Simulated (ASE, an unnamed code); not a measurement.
# Wurtzite SiC, size series (128 atoms): support functions against a reference, part 2 of 2

Wanted: errors and times of a linear-scaling basis for wurtzite SiC, size series (128 atoms). A setting counts as converged where the r.m.s. difference of forces stays under 1 % of the r.m.s. force.

unnamed code; Kohn-Sham DFT, PBE, PAW (set soft_2), plane waves.

The cell: 64 Si and 64 C. Only the Γ point is sampled, in a cell whose shortest periodic width is 10 Å.

So far. Step 2 (Plane-wave single point): Mean Löwdin charges: C -1.00, Si +1.09 e (they miss 1.1 % of the electrons, so they add up to more than the cell's charge).

## (3) Local order (continued)

A closer look about Si123, picked at random: 18 atoms, nearest first, numbered in the order of the input, with positions taken from that point.

| atom | x | y | z | distance (Å) | bonds | Löwdin charge (e) | Fx | Fy | Fz (eV/Å) |
| --- | --- | --- | --- | --- | --- | --- | --- | --- | --- |
| Si123 | 0.00 | 0.00 | 0.00 | 0.00 | 4 | 1.12 | 2.17 | -1.32 | -1.11 |
| C100 | -1.41 | 0.80 | 0.67 | 1.75 | 4 | -1.04 | -2.74 | 1.84 | -1.88 |
| C124 | 0.04 | -1.77 | 0.56 | 1.86 | 4 | -0.99 | -0.96 | 0.27 | 1.47 |
| C122 | 0.02 | 0.02 | -1.87 | 1.87 | 4 | -0.99 | 1.48 | -0.58 | -0.50 |
| C4 | 1.58 | 0.95 | 0.56 | 1.92 | 4 | -1.03 | -1.52 | -1.14 | 0.40 |
| Si27 | 2.95 | -0.11 | 0.08 | 2.95 | 4 | 1.13 | 3.10 | 4.57 | -3.29 |
| Si99 | -1.50 | 2.55 | -0.04 | 2.96 | 4 | 1.01 | -0.74 | 2.42 | 0.57 |
| Si101 | -1.45 | 1.05 | 2.41 | 3.00 | 4 | 1.14 | -0.72 | -4.16 | 3.33 |
| Si97 | -1.50 | 0.89 | -2.46 | 3.01 | 4 | 1.11 | -0.37 | -0.77 | -0.83 |
| Si5 | 1.54 | 0.92 | 2.43 | 3.02 | 4 | 1.04 | 1.11 | 0.53 | 2.94 |
| Si125 | -0.05 | -1.71 | 2.50 | 3.02 | 4 | 1.04 | 1.29 | -0.32 | -0.20 |
| Si83 | -1.57 | -2.65 | -0.08 | 3.08 | 4 | 1.16 | 2.89 | 0.73 | 1.29 |
| Si3 | 1.52 | 2.69 | 0.02 | 3.09 | 4 | 1.14 | 0.66 | -0.04 | -0.48 |
| Si91 | -3.09 | 0.02 | 0.05 | 3.09 | 4 | 1.05 | 1.83 | -2.06 | -0.95 |
| Si115 | 1.52 | -2.73 | 0.13 | 3.13 | 4 | 1.03 | -0.15 | -0.11 | -2.55 |
| Si1 | 1.65 | 0.91 | -2.52 | 3.15 | 4 | 0.99 | -1.56 | -0.64 | -0.01 |
| Si121 | 0.05 | -1.73 | -2.68 | 3.19 | 4 | 1.08 | 0.02 | -1.24 | 3.89 |
| C126 | 0.05 | 0.09 | 3.22 | 3.22 | 4 | -0.96 | -0.96 | -1.24 | -2.17 |

The column of bonds counts only the pairs C-Si within 2.28 Å; other neighbours, such as metal atoms beside each other in a compound, aren't counted, and periodic images can show an atom twice.

## (4) Support functions medium

With localised support functions most steps grow linearly with size, though the diagonalisation grows faster unless the density matrix is cut; this run measures error and cost at this size. The level medium gives here a grid of 54×54×48 points and a radius of 3.44 Å.

This step: Kohn-Sham DFT, PBE, PAW (set soft_2), localised support functions (medium) (unnamed code).

File input.yaml:

```yaml
crystal:
  lattice:
    - [12.304, 0.0, 0.0]
    - [-6.152, 10.65558, 0.0]
    - [0.0, 0.0, 10.096]
  atoms:
    [... the 128 atom lines of step 2 ...]
kpoints:
  mp_grid: { grid: [1, 1, 1] }
hamiltonian:
  xc: pbe
scf:
  occupations: { method: fixed }
  eigensolver: { kind: { support_functions: { accuracy: medium } } }
  max_iter: 150
output:
  forces: true
  eigenvalues: true
```

Run with:

```console
> dft run input.yaml --threads 32 --pin off --max-ram 92160MiB --backend cuda --events-out ev --progress --plain --runs-dir out --max-vram 78GiB
```

Numbers of over 12 decimals in the logs are rounded to 6 here.

The program printed:

```text
Warning: scf.eigensolver.kind.support_functions: disabling space-group detection — the functions' gradient is summed over unrotated k-points, so no spatial operation reduces the k-mesh or symmetrises the density; time reversal is kept, so that k and −k are solved as one point where they differ and the mesh holds both, and exact exchange and, on two spinor components, a DFT+U term hold to it where the run has them: [...]
settings of this run that can trade accuracy for cost: scf.eigensolver.kind.support_functions [...]
[...]
GPU FFT provider: cuFFT
GPU libraries: cuBLAS 13.8.1, cuFFT 12.4.0, cuSOLVER 12.3.2
[...]
Crystal: 128 atoms, lattice volume = 1323.649 Å³
Basis set: ecut = 420 eV, 25863 PW (Γ), exchange–correlation on 180×180×144 points (8 copies of the dense FFT grid, shifted against one another)
Bands: 308, of which v1, the nominal top of the filled ones, is band 256 counted from 1 (255 counted from 0)
Symmetry: 1 space group operations
k-points: 1
[...]
GPU buffer pool allocated for 583200 grid points (all kernels)
Eigensolver: Support functions (medium, 54×54×48 points, laid for a spacing of at most 0.228497 Å, radius 3.440488 Å, 2 species' potentials softened for the grid, 2 wholly corrected for its errors in the mean over positions, 2 with the egg-box correction, energy correction by exact trace)
[...]
SCF iter   1: F=—  HF=-56796.424507 eV  |F-HF|=—  |Δ(HF+E_count)|=         —  Δρ=1.46e-1  dr2=3.53e2  ethr=1.00e-1
[...]
SCF iter   9: F=-56739.529133 eV  HF=-56739.529133 eV  |F-HF|=3.80e-8  |Δ(HF+E_count)|=   3.99e-3  Δρ=7.60e-6  dr2=6.11e-7  ethr=1.79e-9
SCF 1 converged in 9 iterations: F = -56739.567326 eV  dr2 = 6.11e-7
[...]
SCF converged after 9 iterations
Stability not checked: this state was not tested for a lower state beside it, because the mixer in use, unlike msr1, does not test its closes by its own steps (another_mixer; see scf.mixing.algorithm and scf.lower_state_search)
Free energy (F): -56739.567326 eV
[...]
Internal energy: -56739.567326 eV  (E = F + TS)
E sigma→0 (E₀):  -56739.567326 eV
Fermi energy:    10.071508 eV
[...]
--- Forces (eV/Å), atoms counted from 1 ---
[... 128 lines of forces left out ...]
  max |Σ_I F_I| component: 8.46e-3 eV/Å
--- Band table (eV) ---
[... left out ...]
```

Elapsed: 4.5 s, on 1 × NVIDIA GB200 with 32 threads of Arm Neoverse V2, shared host; peak memory 1 GiB; 12 s of CPU time.

That memory is the host's; the program planned up to 3.2 GiB on the GPU.

The program notes that the band table was not solved further than the SCF left it and it switched symmetry off.

Keys that differ from the reference: support_functions.accuracy = "medium" and scf.max_iter = 150.

Forces differ from the reference by 0.53 meV/Å r.m.s., 0.019 % of their size, well within a tolerance of 1 %; the energy by -1.7 meV/atom. The two runs also began from different starting densities, which bears on cycles and time.

## (5) Cost against change

Each row is set against the plane-wave reference (Kohn-Sham DFT, PBE, PAW (set soft_2), plane waves; r.m.s. force component 2.79 eV/Å). Energies are set beside the reference only for runs with its functional, potentials and electron count. Times are for 1 × NVIDIA GB200 with 32 threads of Arm Neoverse V2, shared host. The reference's time includes the DOS and the stress, which some other runs skip.

```
                     run  Δ force, r.m.s. (meV/Å)  share of r.m.s. force (%)  Δ energy (meV/atom)  Δ gap (eV)  cycles   time  host memory (GiB)  planned on the GPU (GiB)
               reference                        -                          -                    -           -       8  1.8 s                1.2                       4.4
support functions medium                    0.533                     0.0191                -1.75           0       9  4.5 s                1.0                       3.2
```

## (6) Outcome

| Property | Result |
| --- | --- |
| free energy per atom | -443.2761 eV/atom |
| density | 3.219 g/cm³ |
| pressure | 10.53 GPa |
| r.m.s. force component | 2.786 eV/Å |
| gap (highest filled to lowest empty level) | 1.777 eV |
| wall time of the 2 DFT runs | 6.3 s |

What this shows: Against plane waves at 420 eV, the forces differ by 0.53 meV/Å (0.019 %) with support functions medium. At 128 atoms the run with support functions medium takes roughly 2.6 times the time of plane waves (whose run also made extra analyses, so the like-for-like ratio is larger), in 9 SCF cycles against 8. Differences between support functions and plane waves include what basis error the plane-wave run still has.

The highest filled and lowest empty levels differ by 1.78 eV at Γ alone; the mesh holds the band edges only if they fold onto it, so the gap at this level can be narrower or closed, while semilocal functionals tend to narrow gaps against experiment. Counting bonds as in the table, 98 % of C atoms have 4 and 98 % of Si atoms have 4 bonded neighbours.

Caveats: The geometry was built by rule, was displaced at random and isn't relaxed at this level: its force components are 2.8 eV/Å r.m.s. The stress is far from hydrostatic: its diagonal is 7.5, 15.2, 9.0 GPa, compression counted positive. The pressure of 11 GPa belongs to a cell and atoms that aren't relaxed at this level.

[Logs are printed without paths, hosts, clocks, repeated set-up lines and the standing remarks that a program may print on its own settings, such as how far it seeks lower states.]

[Hosts, paths, dates, database ids (printed as entryN), source tags and the programs' standing remarks are cut or masked in the printed files.]
